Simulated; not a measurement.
# 1T-IrSe2 under 1T-MnSTe, AC: dipole of the cell against applied field, fitted and tested on a withheld row

System: 1T-IrSe2 under 1T-MnSTe, AC, 2 Se, 1 Ir, 1 Te, 1 Mn and 1 S in the cell. Cell as run: a = 3.677, b = 3.677, c = 26.378 Å, angles 90.0, 90.0, 120.0°, 6 atoms. From the study “Stack of 1T-IrSe2 under 1T-MnSTe, shifted by two thirds of the diagonal in a perpendicular field”.

Method: plane-wave DFT, PBE-D3(BJ), built-in PAW; response to a field along the normal, atoms held. The program's warnings: dispersion switch in reach and xc potential rough in thin density. There is no gap over 0.03 eV, with or without the field. For an open d or f shell that can be the fault of a semilocal functional without a Hubbard term. Spin-orbit coupling is left out, which matters for the bands of elements this heavy.

Results; the value marked ? is withheld:

```
applied field (V/Å)  dipole of the cell (e·Å)
               -0.2                   -0.1391
               -0.1                   -0.0712
                  0                         ?
                0.1                    0.0646
                0.2                    0.1326
               0.35                    0.2346
```

Q: Fit the rows given and predict the dipole of the cell at applied field = 0 V/Å.

**Law.** In a weak field the induced dipole is proportional to the field, so the points should lie on a straight line whose intercept is the permanent dipole. In symbols, p = c0 + c1 F, with dipole of the cell in e·Å.

**Fit.** Least squares on 5 rows: the means are 0.07 for F and 0.0443 for the value; the sums about the means are Sxx = 0.198 and Sxy = 0.134525. So c1 = Sxy/Sxx = 0.679419 and c0 = 0.0443 − c1 × 0.07 = -0.0032593.

```
applied field (V/Å)  computed       fit  computed − fit
               -0.2   -0.1391  -0.13914         0.00004
               -0.1   -0.0712  -0.07120         0.00000
                0.1    0.0646   0.06468        -0.00008
                0.2    0.1326   0.13262        -0.00002
               0.35    0.2346   0.23454         0.00006
```

The slope, 0.679 e Å²/V, is the response of the cell; times 14.40 eV Å it is a polarisability volume α of 9.78 Å³. Over the cell's area of 11.71 Å², 4πα/A = 10.5 Å, which in a slab model is d (1 − 1/ε).

**Prediction.** At applied field = 0 V/Å the law predicts -0.00326 e·Å. The computed value is -0.0033 e·Å, within one unit of its last digit of the prediction. The row lies between fitted rows, so this is an interpolation. The miss is of the size of the rounding of the printed values.

Wall times in the study that this comes from, which may hold more runs than are used here (PBE-D3(BJ), spin-polarised, MnTeIrSe2S, 6 atoms, k-mesh 18×18×1, cutoff 420 eV), all on 4 threads of Arm Neoverse V1, shared host:

| run | runs | wall time |
| --- | --- | --- |
| SCF, bands and DOS | 2 | 92 to 94 s each |
| SCF and bands | 4 | 79 to 83 s each |

[Logs are printed without paths, hosts, clocks, repeated set-up lines and the standing remarks that a program may print on its own settings, such as how far it seeks lower states.]

[Hosts, paths, dates, database ids (printed as entryN), source tags and the programs' standing remarks are cut or masked in the printed files.]

[Maps of the electrostatic potential energy from the program leave out the sawtooth potential of an applied field or a dipole correction, so their vacuum need not be flat; planar profiles and work functions include it.]
